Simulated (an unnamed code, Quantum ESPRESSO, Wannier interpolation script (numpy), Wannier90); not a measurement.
# Do two codes agree on the Hall response of free-standing triangular Pd monolayer, spacing 3.069 A?, part 2 of 2

The same cell of free-standing triangular Pd monolayer, spacing 3.069 A goes through two programs. Which numbers are robust?

unnamed code, and Quantum ESPRESSO with Wannier90; PBEsol, plane waves, spinors with spin–orbit coupling; Wannier interpolation.

So far. Step 4 (Berry-phase sums): On the meshes from coarse to fine the spin Hall component z:xy at 100 K reads 0.128, 0.125 and 0.123 (hbar/e) e²/h. The last step changes it by about 1 %, so at the Fermi energy the sum has settled for this model. Step 5 (SCF on spinors, Quantum ESPRESSO): The run ends ferromagnetic, in the typed pattern.

In doubt: a PseudoDojo file used here is known to give poor structures and forces (steps 8, 9), which bears on pressures, cells, forces and phonons.

## (8) Wannier90

Level of this step: PBEsol plane-wave DFT on spinors with spin-orbit coupling, PseudoDojo norm-conserving fully relativistic potentials; Wannier functions (Wannier90).

The subspace is chosen for smoothness across the zone with the frozen states kept; with no localisation steps the functions are the projections of the trial orbitals on that subspace.

The input, w.win:

```
num_wann = 18
num_bands = 81
exclude_bands = 1-8
dis_win_max = 25.78
dis_froz_max = 0.36
dis_num_iter = 100
dis_conv_tol = 1e-7
dis_mix_ratio = 0.8
num_iter = 0
conv_tol = 1e-6
conv_window = 4
num_print_cycles = 50
guiding_centres = true
spinors = true
spn_formatted = true
write_u_matrices = true
begin projections
f=0.000000,0.000000,0.500000:s;p;d
end projections
begin unit_cell_cart
ang
 3.06900000 0.00000000 0.00000000
 -1.53450000 2.65783200 0.00000000
 0.00000000 0.00000000 14.00000000
end unit_cell_cart
begin atoms_frac
Pd 0.00000000 0.00000000 0.50000000
end atoms_frac
mp_grid = 5 5 1
begin kpoints
 0.0000000000 0.0000000000 0.0000000000
 0.0000000000 0.2000000000 0.0000000000
 0.0000000000 0.4000000000 0.0000000000
 ... (the rest of the uniform mesh)
end kpoints
```

Started as:

```bash
OMP_NUM_THREADS=1 mpirun -n 2 wannier90.x w > wannier90.out
```

What it wrote:

```text
[excerpt: banners, tables of k-points and intermediate centres left out]
                                    SYSTEM
                                    ------
                              Lattice Vectors (Ang)
                    a_1     3.069000   0.000000   0.000000
                    a_2    -1.534500   2.657832   0.000000
                    a_3     0.000000   0.000000  14.000000
                   Unit Cell Volume:     114.19641  (Ang^3)
                        Reciprocal-Space Vectors (Ang^-1)
                    b_1     2.047307   1.182013  -0.000000
[...]
 All done: wannier90 exiting
```

This step gave:

- gauge-invariant spread: 15.94 Å²
- diagonal spread: 6.16e-5 Å²
- off-diagonal spread: 10.80 Å²
- total spread: 26.74 Å²

Interpolated by postw90 (geninterp) along a path through the zone, the model misses the run's bands near the Fermi energy by 9 meV r.m.s. (90 meV at most).

## (9) Sums over the zone

The same sums are made on Wannier90's model.

A script takes Wannier90's subspace and gauge as they are, with no iterations of its own, and reads the exact spin matrices. Pairs of states closer than 0.02 eV are damped in the spin and orbital sums (the key broadening serves the optics alone). Meshes are rounded to multiples of the Wannier mesh, and the results are averaged over the point group, which imposes its zeros and equalities. The cell holds 14.0 Å along the normal, vacuum included. Logs give S/cm of that cell; tables and results give the sheet's conductance, and components with a current or field along the normal have no meaning. The axis is that of the majority spin, which the programs print as a positive magnetization.

The input, berry.in:

```
seed = w
model = wannier90
reduce_mesh = true
fermi_energy = -2.63600
temperature = 100
threads = 2
electrons = 10
moments = 0.000 -0.000 0.364
meshes = 60 60 1  130 130 1  195 195 1
outer_window = -5.9 25.78
frozen_window = -5.9 0.36
broadening = 0.2
plane = -0.5 -0.5 -0.0  1 0 0  0 1 0
plane_points = 61
node_window = 0.2
node_mesh = 14
```

Started as:

```bash
python berry.py berry.in
```

What it wrote:

```text
Wannier interpolation of Berry-phase quantities

 bands 81, functions 18, k-points 25 (5 5 1), neighbours 8
 states in the outer window: 70 to 80; frozen: 10 to 14
 subspace: Omega_I = 15.9423 A^2 [...]; least singular value of the projections 2.24e-01; [...]; share on the trial orbitals 0.9914
 total spread 26.7400 A^2
   n      centre (A)                     spread (A^2)
   1    0.0000    0.0000    7.0000     2.1926
   2    0.0000    0.0000    7.0000     2.2024
   3    0.0000    0.0000    7.0000     2.4661
   4    0.0000    0.0000    7.0000     2.4800
   5    0.0000    0.0000    7.0000     2.4549
   6    0.0000    0.0000    7.0000     2.4644
[...]
sums are averaged over 24 operations of the point group (12 with time reversal)
 Fermi level of the model for 10 electrons at 100 K: -2.6331 eV (+3 meV from the typed one)
 model ready after 1 s

 anomalous Hall conductivity at the Fermi level (S/cm)
   mesh            T = 0: yz          zx          xy    |  T: yz          zx          xy       seconds   points summed
   60   60    1          0.0         0.0       489.7  |         0.0         0.0       505.6       1.0      3600
  130  130    1          0.0         0.0       512.4  |         0.0         0.0       505.1       0.5      1750
  195  195    1          0.0         0.0       507.8  |         0.0         0.0       504.0       1.0      3675
 mesh 60 60 1: spin Hall z:xy x:yz y:zx      32.7      -0.4      -2.5; orbital    -318.2    -236.7    -801.1; Nernst   0.000   0.000   1.203
 mesh 130 130 1: spin Hall z:xy x:yz y:zx      32.8      -0.3      -2.5; orbital    -317.3    -236.4    -797.9; Nernst   0.000   0.000   1.164
 mesh 195 195 1: spin Hall z:xy x:yz y:zx      32.3      -0.3      -2.5; orbital    -316.3    -236.4    -797.6; Nernst   0.000   0.000   1.151
 largest part removed by the averaging on the shifted mesh 60 60 1 (noise of model and mesh): ahc 0, shc 0, ohc 4

 at the Fermi level, T = 100 K: states below 10.001, density of states 4.987 /eV a cell
 anomalous Nernst conductivity yz zx xy (A/(m K)):     0.000     0.000     1.151
 plasma energies xx yy zz (eV):    2.193    2.193    0.000
 spin moment of the model (muB):    0.000    0.000    0.321
 orbital moment about the atoms (muB):   0.0000   0.0000   0.1319
 spin Hall conductivity ((hbar/e) S/cm); rows current, columns field
   x         0.0        0.0        0.0
             0.0        0.0       -0.3
             0.0        2.5        0.0
   y         0.0        0.0        0.3
             0.0        0.0        0.0
            -2.5        0.0        0.0
   z         0.0       32.3        0.0
           -32.3        0.0        0.0
             0.0        0.0        0.0
 orbital (atom-centred) Hall conductivity ((hbar/e) S/cm); rows current, columns field
   x         0.0        0.0        0.0
             0.0        0.0     -236.4
             0.0      797.6        0.0
   y         0.0        0.0      236.4
             0.0        0.0        0.0
          -797.6        0.0        0.0
   z         0.0     -316.3        0.0
           316.3        0.0        0.0
             0.0        0.0        0.0
[...]
curvature map on 61 x 61 points: largest |Omega| x y z (A^2)        0.0        0.0       69.7

 touching points of neighbouring bands within 0.2 eV: 28 found (0 s; the search isn't exhaustive)
    k (fractional)              lower band  E-EF (eV)  Chern number
  -0.0571  -0.0662   0.0000       10      -0.191 line or unresolved
   0.4366   0.4390   0.0000        8      -0.155 line or unresolved
  -0.3385   0.2958   0.0000        9      -0.094 line or unresolved
   0.2958  -0.3385   0.0000        9      -0.094 line or unresolved
  -0.1354  -0.1333   0.0000       11      -0.014 line or unresolved
   0.3612  -0.1042   0.0000        9      -0.158 line or unresolved
  -0.1043   0.3612   0.0000        9      -0.158 line or unresolved
  -0.4030  -0.1378   0.0000        8      -0.197 line or unresolved
  -0.1378  -0.4030   0.0000        8      -0.197 line or unresolved
  -0.2720   0.2220   0.0000       11      -0.010 line or unresolved
   0.2220  -0.2720   0.0000       11      -0.010 line or unresolved
   0.3615  -0.2512   0.0000        9      -0.164 line or unresolved
  -0.2516   0.3615   0.0000        9      -0.164 line or unresolved
  -0.2711   0.0756   0.0000       11      -0.011 line or unresolved
   0.0754  -0.2711   0.0000       11      -0.011 line or unresolved
   0.0783  -0.3561   0.0000        9      -0.129 line or unresolved
  -0.3562   0.0784   0.0000        9      -0.129 line or unresolved
  -0.0598  -0.2120   0.0000       11      -0.010 line or unresolved
  -0.2119  -0.0599   0.0000       11      -0.010 line or unresolved
  -0.0451  -0.2948   0.0000        9      -0.096 line or unresolved
  -0.2948  -0.0451   0.0000        9      -0.096 line or unresolved
   0.2501   0.1114   0.0000        9      -0.165 line or unresolved
   0.1114   0.2502   0.0000        9      -0.165 line or unresolved
   0.0998   0.0120   0.0000       10      -0.190 line or unresolved
   0.0120   0.0998   0.0000       10      -0.190 line or unresolved
   0.2717  -0.0389   0.0000       11      -0.009 line or unresolved
  -0.0390   0.2717   0.0000       11      -0.009 line or unresolved
   0.1801   0.0901   0.0000       11      -0.012 line or unresolved

 done after 4 s
```

Run time: 4.7 s. Hardware: 2 threads; peak memory 0.16 GiB; 7.3 s of CPU time.

The model follows the run's bands within 1.5 eV of the Fermi energy to 9 meV r.m.s. and 90 meV at worst, inside the 50 and 400 meV that were set as limits.

On the meshes from coarse to fine the Hall conductance at 100 K reads 1.827, 1.825 and 1.821 e²/h. The last step changes it by under 1 %, so at the Fermi energy the sum has settled for this model.

On the meshes from coarse to fine the spin Hall component z:xy at 100 K reads 0.118, 0.119 and 0.117 (hbar/e) e²/h. The last step changes it by about 2 %, so at the Fermi energy the sum has settled for this model.

## (10) The two chains compared

Potentials: norm-conserving in the unnamed code, norm-conserving in Quantum ESPRESSO (the same PseudoDojo files). Cutoffs 890 and 952.4 eV, self-consistent meshes 8×8×1 and 8×8×1, smearing 0.05 and 0.05 eV.

```csv
quantity,unnamed code,Quantum ESPRESSO
"Hall conductivity, xy (e²/h)",1.844,1.821
"Nernst conductivity, xy (nA/K)",1.568,1.611
spin Hall conductivity ((hbar/e) e²/h),0.123,0.117
"miss along the path near the Fermi energy, r.m.s. (eV)",0.009225,0.009
```

The runs together. The anomalous Hall conductivity by shift of the Fermi energy, zero at the neutral filling:

```csv
shift of the Fermi energy (eV),unnamed code (e²/h),Quantum ESPRESSO (e²/h)
-1.50,-1.40,-1.26
-1.35,-0.506,-0.519
-1.20,0.562,0.548
-1.05,0.124,0.079
-0.95,-0.691,-0.808
-0.80,0.497,-0.018
-0.65,-0.813,-0.748
-0.50,0.437,0.442
-0.35,0.687,0.633
-0.20,0.914,0.552
-0.05,2.34,2.37
0.00,1.84,1.82
0.05,1.10,1.08
0.20,0.112,0.107
0.35,0.073,0.074
0.50,0.061,0.062
0.65,0.051,0.051
0.80,0.042,0.042
0.95,0.035,0.035
1.05,0.03,0.031
1.20,0.025,0.026
1.35,0.02,0.022
1.50,0.017,0.019
```

## (11) By hand

The log gives 504.0 S/cm for a cell 14.00 Å high. A sheet's conductance is that value times the height: 504.0 S/cm × 14.00×10⁻⁸ cm = 7.056×10⁻⁵ S. One quantum is e²/h = 3.874×10⁻⁵ S, so the sheet carries 1.821 e²/h, whatever the vacuum.

## (12) Summary of results

```json
{"Hall conductivity, xy, the unnamed code": "1.844 e²/h", "Hall conductivity, xy, Quantum ESPRESSO": "1.821 e²/h", "spin Hall conductivity, the unnamed code": "0.123 (hbar/e) e²/h", "spin Hall conductivity, Quantum ESPRESSO": "0.117 (hbar/e) e²/h"}
```

The Hall conductivities, 1.84 and 1.82, differ by 1.2 % of the larger. The spin Hall conductivities, 0.123 and 0.117, differ by 4.9 % of the larger. A shift of the Fermi energy by ±0.1 eV moves the largest component of the unnamed-code model between 0.526 and 2.67 e²/h, so doping, disorder or another functional can change it much. Leaving out the off-diagonal position elements (the tight-binding limit) moves the Hall vector by 4.1 %. Over the scan the two curves (xy) lie furthest apart at a shift of -0.40 eV (-0.107 against -0.633), which is 19 % of the larger curve's peak; it is a single point of the scan and may be an artefact of the mesh. Both models are summed by one script on like meshes, so this tests the states and the Wannier functions, not the sum. The spin operators differ too: projected for the unnamed code, exact for Quantum ESPRESSO. The self-consistent runs give net moments of 0.37 and 0.37 μB a cell. In the results only the spin Hall component with the spin along the moments is given; where spin–orbit splittings are small, it also hangs on the damping of close pairs (0.02 eV here). Only the intrinsic part is computed; wherever there are carriers, scattering adds side-jump and skew parts of either sign. The typed magnetic state was kept; it was not shown to be the lowest, and a real sample may order otherwise. The atoms were not relaxed.

[Logs and program files are shortened in this print: banners, set-up blocks, solver, clock and traceback lines can be left out without a mark of their own.]

[Logs are printed without paths, hosts, clocks, repeated set-up lines and the standing remarks that a program may print on its own settings, such as how far it seeks lower states.]

[Hosts, paths, dates, database ids (printed as entryN), source tags and the programs' standing remarks are cut or masked in the printed files.]

[Where a cell is said to come from a database of computed structures, the database is the Materials Project.]

[Lattice constants of own cells that a recipe calls measured were typed without a cited source.]

[This study's Quantum ESPRESSO runs used version 7.5.]
